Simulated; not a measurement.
**Lattice dynamics of BaS (model cell, started as NiAs type)**

Aim: the vibrations of BaS (model cell, started as NiAs type), their spectra, and whether the structure is stable.

Main program and level: unnamed code; DFT PBEsol, scalar-relativistic, plane waves, PAW; PAW set soft_1.

Most raw output is cut from this account.

The structure was built from a prototype and need not be the compound's stable phase.

**1. The structure**

Symmetry: P6_3/mmc, No. 194, hexagonal system. Conventional cell: a = 4.376 Å, b = 4.376 Å, c = 7.002 Å, α = 90.00°, β = 90.00°, γ = 120.00°. Nearest to Ba lie 6 S at 3.07 Å. Nearest to S lie 6 Ba at 3.07 Å. Farther neighbours and most contacts between anions are not listed.

**2. Relaxation**

Harmonic phonons are second derivatives at a point where the forces vanish, and they are wanted at zero stress, so atoms and cell are relaxed first.

Contents of input.yaml:

```yaml
crystal:
  lattice:
    - [4.376, 0.0, 0.0]
    - [-2.188, 3.78973, 0.0]
    - [0.0, 0.0, 7.0016]
  atoms:
    - { symbol: Ba, position: [0.0, 0.0, 0.0] }
    - { symbol: Ba, position: [0.0, 0.0, 0.5] }
    - { symbol: S, position: [0.333333, 0.666667, 0.25] }
    - { symbol: S, position: [0.666667, 0.333333, 0.75] }
kpoints:
  mp_grid: { grid: [6, 6, 4] }
hamiltonian:
  xc: pbesol
  pseudopotentials: { kind: paw, paw: { folder: soft_1 }, xc_functional: pbe }
scf:
  occupations: { method: gaussian, width: 0.02 }
output:
  forces: true
  stress: true
  eigenvalues: true
  write_density: true
  write_potential: true
  elf: true
  volumetric_format: npy
relax:
  adjacent_minimum: "off"
  f_tol: 0.005
  max_steps: 80
  cell: { stress_tol: 0.05 }
```

Command:

```bash
dft run input.yaml --threads 4 --pin off --max-ram 10240MiB --backend cpu --events-out ev --progress --plain --runs-dir out
```

Run time: 7.3 s. Hardware: 4 threads of Arm Neoverse V2, shared host; peak memory 0.41 GiB.

The steps of the relaxation:

```tsv
step	energy less that of the first step (eV)	largest force component (eV/Å)	pressure (GPa)	volume (Å³)
1	0.0000	0.0000	5.04	116.11
2	-0.2423	0.0000	1.11	124.66
3	-0.3041	0.0000	0.33	126.44
4	-0.3052	0.0000	0.02	127.36
5*	-0.3080	0.0000	0.03	127.36
6	-0.3080	0.0000	0.00	127.42
7*	-0.3080	0.0000	0.00	127.42
```

Relaxation steps marked * repeat the geometry before them on a plane-wave basis chosen anew for their cell, so energy and pressure can jump there.

The run keeps the 24 symmetry operations that it works with, so distortions that break them were not tested.

```tsv
conventional cell, symmetrised	before	after	change
a (Å)	4.376	4.376	-0.0 %
b (Å)	4.376	4.376	-0.0 %
c (Å)	7.002	7.684	+9.7 %
volume (Å³/atom)	29.03	31.86	+9.7 %
```

Final coordinates:

```cif
data_structure
_symmetry_space_group_name_H-M 'P 1'
_symmetry_Int_Tables_number 1
_cell_length_a 4.3759
_cell_length_b 4.3759
_cell_length_c 7.6839
_cell_angle_alpha 90.000
_cell_angle_beta 90.000
_cell_angle_gamma 120.000
_cell_volume 127.42
loop_
_atom_site_label
_atom_site_type_symbol
_atom_site_fract_x
_atom_site_fract_y
_atom_site_fract_z
_atom_site_occupancy
Ba1 Ba 0.00000 0.00000 0.00000 1
Ba2 Ba 0.00000 0.00000 0.50000 1
S3 S 0.33333 0.66667 0.25000 1
S4 S 0.66667 0.33333 0.75000 1
```

This step gave:

```
pressure           : 6.95e-4 GPa
gap on the k-mesh  : 2.262 eV
volume per atom    : 31.86 Å³
direct gap on mesh : 2.274 eV
```

Electrostatic potential energy in the ac plane at fractional y = 1.000, with atoms of Ba within 0.2 Å of it. With pseudopotentials it is smooth inside the atoms' cores, unlike the true potential.

Ten even steps from '0' (-56 eV) to '9' (10 eV), each cell a mean:
```
00368999998520
12579999998742
56789999999875
88899999999988
99999999999999
99999999999999
99999999999999
88999999999998
67899999999876
34689999998753
01378999998620
00268999998510
00368999998520
12579999998742
56789999999875
88899999999988
99999999999999
99999999999999
99999999999999
88999999999998
67899999999877
23689999998753
01378999998620
00268999998510
```
Columns run along a (4.4 Å; values clipped at the 3rd and 97th percentile), rows up along c (7.7 Å). Atoms in or near the plane, at fractional coordinates: Ba at (0.00, 0.00), Ba at (0.00, 0.50).

Valence density in the ac plane at fractional y = 1.000, with atoms of Ba within 0.2 Å of it. It is the smooth field of the valence electrons, not physical close to the nuclei.

Ten even steps from '0' (0.0 e/Å³) to '9' (1.3 e/Å³), each cell a mean:
```
57951000002796
99731000001489
76310000000247
21100000000012
00000011100000
00000111100000
00000011100000
11000000000001
54210000000135
99620000001379
68941000002698
36951000002795
57951000002796
99731000001499
76310000000246
22100000000012
00000011100000
00000111100000
00000011100000
11000000000001
54210000000134
99620000001379
68941000002698
36951000002795
```
Columns run along a (4.4 Å), rows up along c (7.7 Å). Atoms in or near the plane, at fractional coordinates: Ba at (0.00, 0.00), Ba at (0.00, 0.50).

ELF in the ac plane at fractional y = 1.000, with atoms of Ba within 0.2 Å of it. It is the smooth field of the valence electrons, not physical close to the nuclei.

Ten even steps from '_' (0.02) to '@' (0.86), each cell a mean:
```
__--@@@@==________..**@@##::
**%%@@##::__....____==%%@@%%
@@@@%%--....--==--....++%%@@
**++::....==**##**--....==**
....__..--**%%%%##++::____..
______::++##%%%%%%##==..____
______..==##%%%%%%**--..____
==--..__::++##%%##==..__::--
@@@@**::..::++++==....--##@@
@@@@@@**..__::::..__--##@@@@
::++@@%%==________..**@@%%==
__..@@@@++________::##@@**__
__--@@@@==________..**@@##..
##%%@@##::__....____==%%@@%%
@@@@##--....--==--....++%%@@
##**--....==**##**--....==**
..____..--##%%%%%%**::______
______::++##%%%%%%##==..____
______..==##%%%%%%**--..____
==--....::++######==....::==
@@%%**::..::++**==....--##@@
@@@@@@**..__..::..__--%%@@@@
::++@@%%==________..**@@%%==
__..@@@@++________::##@@**__
```
Columns run along a (4.4 Å), rows up along c (7.7 Å). Atoms in or near the plane, at fractional coordinates: Ba at (0.00, 0.00), Ba at (0.00, 0.50).

In this step the volume went from 29.03 to 31.86 Å³/atom.

**3. Bringing the structure to rest**

The relaxation is repeated from its end on the same settings, as a check that it has come to rest.

input.yaml, the sections that differ from step 2:

```yaml
crystal:
  lattice:
    - [4.3758741501, 0.0, 0.0]
    - [-2.187937075, 3.7896181777, 0.0]
    - [0.0, 0.0, 7.6838782313]
  atoms:
    - { symbol: Ba, position: [0.0, 0.0, 0.0] }
    - { symbol: Ba, position: [0.0, 0.0, 0.5] }
    - { symbol: S, position: [0.3333333333, 0.6666666667, 0.25] }
    - { symbol: S, position: [0.6666666667, 0.3333333333, 0.75] }
# kpoints, hamiltonian, scf, output, relax: as in step 2
```

Run time: 2.5 s. Hardware: 4 threads; peak memory 0.42 GiB.

Little changed from the start: no atom moved by 0.005 Å and no cell edge by 0.1 %.

In this step the volume went from 31.86 to 31.86 Å³/atom.

**4. Tight relaxation**

Phonons need a cell at rest on their own settings, so the relaxation is repeated with tight tolerances on forces and stress on the k mesh and occupations of the first response run.

input.yaml, the sections that differ from step 3:

```yaml
scf:
  occupations: { method: fixed }
output:
  forces: true
  stress: true
  eigenvalues: true
relax:
  adjacent_minimum: "off"
  f_tol: 0.001
  max_steps: 60
  cell: { stress_tol: 0.01 }
# crystal, kpoints, hamiltonian: as in step 3
```

Elapsed: 2.3 s, on 4 threads; peak memory 0.41 GiB; 8.2 s of CPU time.

Little changed from the start: no atom moved by 0.005 Å and no cell edge by 0.1 %.

This step gave:

- pressure: 6.94e-4 GPa

The forces vanish by symmetry and the pressure is 0.001 GPa, within the tolerances set. The cell now holds 31.86 Å³/atom.

**5. Linear response at the zone centre**

The zone centre comes first: it holds the modes that light can see, as far as symmetry allows. The response to a homogeneous field gives the Born charges and the dielectric tensor, and its change with displacement the Raman tensors.

input.yaml, as its differences from that of step 4:

```diff
@@ -18,9 +18,7 @@
 output:
-  forces: true
-  stress: true
   eigenvalues: true
-relax:
-  adjacent_minimum: "off"
-  f_tol: 0.001
-  max_steps: 60
-  cell: { stress_tol: 0.01 }
+phonons:
+  method: dfpt
+  dielectric: true
+  rigid_motions: translations
+  raman: true
```

Run time: 4.8 min. Hardware: 4 threads; peak memory 1.9 GiB; 19 min of CPU time.

This step gave:

- sum-rule residual before enforcement: 3.45e-5 eV/Å²
- miss of the charge sum rule: 0.002907 e
- estimated error of the dielectric tensor: 0.01635
- estimated error of the Born charges: 0.01240 e
- point group: 6/mmm
- highest optical mode at the zone centre (no LO-TO term): 231.0 cm⁻¹
- lowest optical zone-centre mode: 48.82 cm⁻¹
- mean high-frequency dielectric constant: 5.015
- largest Born charge (third of the trace): 2.662 e
- mean static dielectric constant: 15.64
- top of the zone-centre spectrum with the field: 257.7 cm⁻¹

Without the LO-TO term. Patterns of degenerate modes are one choice out of their space. The modes at Γ (shares of kinetic energy by element, %):

```tsv
mode	frequency (cm⁻¹)	symmetry	Ba %	S %
1	0.0	acoustic	81	19
2	0.0	acoustic	81	19
3	0.0	acoustic	81	19
4	48.8	E2u	100	0
5	48.8	E2u	100	0
6	137.3	B2u	100	0
7	137.5	E1u	19	81
8	137.5	E1u	19	81
9	147.4	A2u	19	81
10	158.7	E2g	0	100
11	158.7	E2g	0	100
12	231.0	B1g	0	100
```

Displacements in mode 4 (48.8 cm⁻¹), the largest set to 1:
```
Ba1  0.00 -1.00  0.00
Ba2  0.00  1.00  0.00
S3   0.00  0.00  0.00
S4   0.00  0.00  0.00
```

Displacements in mode 12 (231.0 cm⁻¹), the largest set to 1:
```
Ba1  0.00  0.00  0.00
Ba2  0.00  0.00  0.00
S3   0.00  0.00  1.00
S4   0.00  0.00 -1.00
```

Optical modes at the zone centre, without and with the macroscopic field of the longitudinal modes; each column is sorted by frequency, so a row need not hold one and the same mode. Modes with and without the field, by row:

```tsv
rank among optical modes	no field (cm⁻¹)	q along (1, 0, 0) (cm⁻¹)	q along (0, 0, 1) (cm⁻¹)
1	48.8	48.8	48.8
2	48.8	48.8	48.8
3	137.3	137.3	137.3
4	137.5	137.5	137.5
5	137.5	147.4	137.5
6	147.4	158.7	158.7
7	158.7	158.7	158.7
8	158.7	231	231
9	231	244	257.7
```

Born charge (rows field, columns displacement) (e), principal values of the symmetric part by kind of site:

```tsv
atom	atoms with these values	low	middle	high	mean
Ba1	2	2.60	2.60	2.78	2.66
S3	2	-2.78	-2.60	-2.60	-2.66
```

In full for S3:

```
-2.60  0.00  0.00
 0.00 -2.60  0.00
 0.00  0.00 -2.78
```

High-frequency dielectric tensor:

```
4.96 0.00 0.00
0.00 4.96 0.00
0.00 0.00 5.12
```

Static dielectric tensor (ions relaxed, fixed cell):

```
15.63  0.00  0.00
 0.00 15.63  0.00
 0.00  0.00 15.65
```

Transverse modes. Lines of the infrared spectrum (strongest = 100):

```tsv
position (cm⁻¹)	relative intensity
49	0.0
137	0.0
138	100
147	57
159	0.0
231	0.0
```

Activity x (w_L - w)^4 (n + 1)/w, 532 nm, 300 K; the tensors are static ones, while 532 nm light lies above the computed direct gap, where resonance would change the heights; modes without the macroscopic field alone. Lines of the Raman spectrum (strongest = 100):

```tsv
position (cm⁻¹)	relative intensity
49	0.0
137	0.0
138	0.0
147	0.0
159	100
231	0.0
```

Before it was imposed, the acoustic sum rule was missed by 3.4e-5 eV/Å² and the charge sum rule by 0.0029 e. Small misses are needed for a sound result but don't prove that mesh and cutoff are converged. The lowest optical mode is real, 48.8 cm⁻¹.

**6. Phonons on a q mesh**

Stability and thermal properties need the whole zone. Linear response on a 3×3×2 q mesh gives force constants as far as a supercell of that size would, and the tensors from the zone-centre run are typed in so that the long-range dipole term is interpolated apart.

input.yaml, the sections that differ from step 5:

```yaml
phonons:
  method: dfpt
  qmesh: [3, 3, 2]
  temperatures: { t_max: 1000, t_step: 50 }
  qpath:
    path:
      - [[0.0, 0.0, 0.0], [0.5, 0.0, 0.0], [0.33333333, 0.33333333, 0.0], [0.0, 0.0, 0.0], [0.0, 0.0, 0.5], [0.5, 0.0, 0.5], [0.33333333, 0.33333333, 0.5], [0.0, 0.0, 0.5]]
      - [[0.5, 0.0, 0.5], [0.5, 0.0, 0.0]]
      - [[0.33333333, 0.33333333, 0.5], [0.33333333, 0.33333333, 0.0]]
    npoints: 10
  non_analytic_term:
    high_frequency_dielectric_tensor: [[4.9615, 0.0, 0.0], [0.0, 4.9615, 0.0], [0.0, 0.0, 5.1227]]
    born_effective_charges:
      - { species: Ba, tensor: [[2.605, 0.0, 0.0], [0.0, 2.605, 0.0], [0.0, 0.0, 2.7756]] }
      - { species: Ba, tensor: [[2.605, 0.0, 0.0], [0.0, 2.605, 0.0], [0.0, 0.0, 2.7756]] }
      - { species: S, tensor: [[-2.605, 0.0, 0.0], [0.0, -2.605, 0.0], [0.0, 0.0, -2.7756]] }
      - { species: S, tensor: [[-2.605, 0.0, 0.0], [0.0, -2.605, 0.0], [0.0, 0.0, -2.7756]] }
    source: "zone-centre run at this cell"
# crystal, kpoints, hamiltonian, scf, output: as in step 5
```

Run time: 97 s. Hardware: 4 threads; peak memory 0.89 GiB.

This step gave:

```yaml
sum_rule_residual_before_enforcement: 1.88e-5 eV/Å²
lowest_frequency_on_the_path: 0 cm⁻¹
highest_frequency_on_the_path_or_at_a_solved_wavevector: 257.7 cm⁻¹
mean_frequency: 126 cm⁻¹
debye_temperature_second_moment: 256 K
logarithmic_mean_frequency: 112.1 cm⁻¹
lowest_mode_on_the_q_mesh_acoustic_modes_at_gamma_apart: 39.48 cm⁻¹
zero_point_energy_per_atom: 23.44 meV
heat_capacity_at_300_k: 24.06 J/(mol atoms K)
vibrational_entropy_at_300_k: 40.88 J/(mol atoms K)
```

Frequencies (cm⁻¹) solved at each irreducible wavevector; negative means imaginary. Frequencies by wavevector, by row:

```tsv
q in reciprocal lattice units	star	mode 1	mode 2	mode 3	mode 4	mode 10	mode 11	mode 12
0 0 0	1	0	0	0	48.8	158.7	158.7	231
0 0 -0.5	1	39.5	39.5	39.5	39.5	148.1	247	247
0 0.3333 0	6	46	48.4	59.6	82.8	170.2	189	229.1
0 0.3333 -0.5	6	54.9	54.9	74.8	74.8	162.3	208.5	208.5
0.3333 0.3333 0	2	57.9	78.4	78.4	88.9	178.4	178.4	209.6
0.3333 0.3333 -0.5	2	80.7	80.7	82.6	82.6	178.2	184.9	184.9
```

Interpolated from a 3×3×2 q mesh, with the LO-TO term (at Γ the limit along the path; where Γ stands inside the path, tables give the limit on arrival). The phonon branches at the labelled points (cm⁻¹):

```tsv
point	branch 1	branch 2	branch 3	branch 4	branch 9	branch 10	branch 11	branch 12
Γ	0	0	0	49	159	159	231	244
halfway	37	41	56	75	158	168	203	234
M	53	54	63	87	168	171	180	225
halfway	56	69	74	85	162	173	177	219
K	58	78	78	89	163	178	178	210
halfway	45	51	60	78	160	168	195	230
Γ	0	0	0	49	159	159	231	244
halfway	24	24	47	47	156	156	237	255
A	40	40	40	40	148	148	247	247
halfway	49	49	66	66	159	159	220	220
L	61	61	82	82	165	165	199	199
halfway	69	69	83	83	168	168	194	194
H	81	81	83	83	178	178	185	185
halfway	55	55	69	69	160	160	213	213
A	40	40	40	40	148	148	247	247
jump to L	61	61	82	82	165	165	199	199
halfway	57	63	64	92	165	170	183	217
M	53	54	63	87	168	171	180	225
jump to H	81	81	83	83	178	178	185	185
halfway	67	80	80	90	167	178	178	203
K	58	78	78	89	163	178	178	210
```

(Continued in part 2 of 2.)

[Logs are printed without paths, hosts, clocks, repeated set-up lines and the standing remarks that a program may print on its own settings, such as how far it seeks lower states.]

[Hosts, paths, dates, database ids (printed as entryN), source tags and the programs' standing remarks are cut or masked in the printed files.]
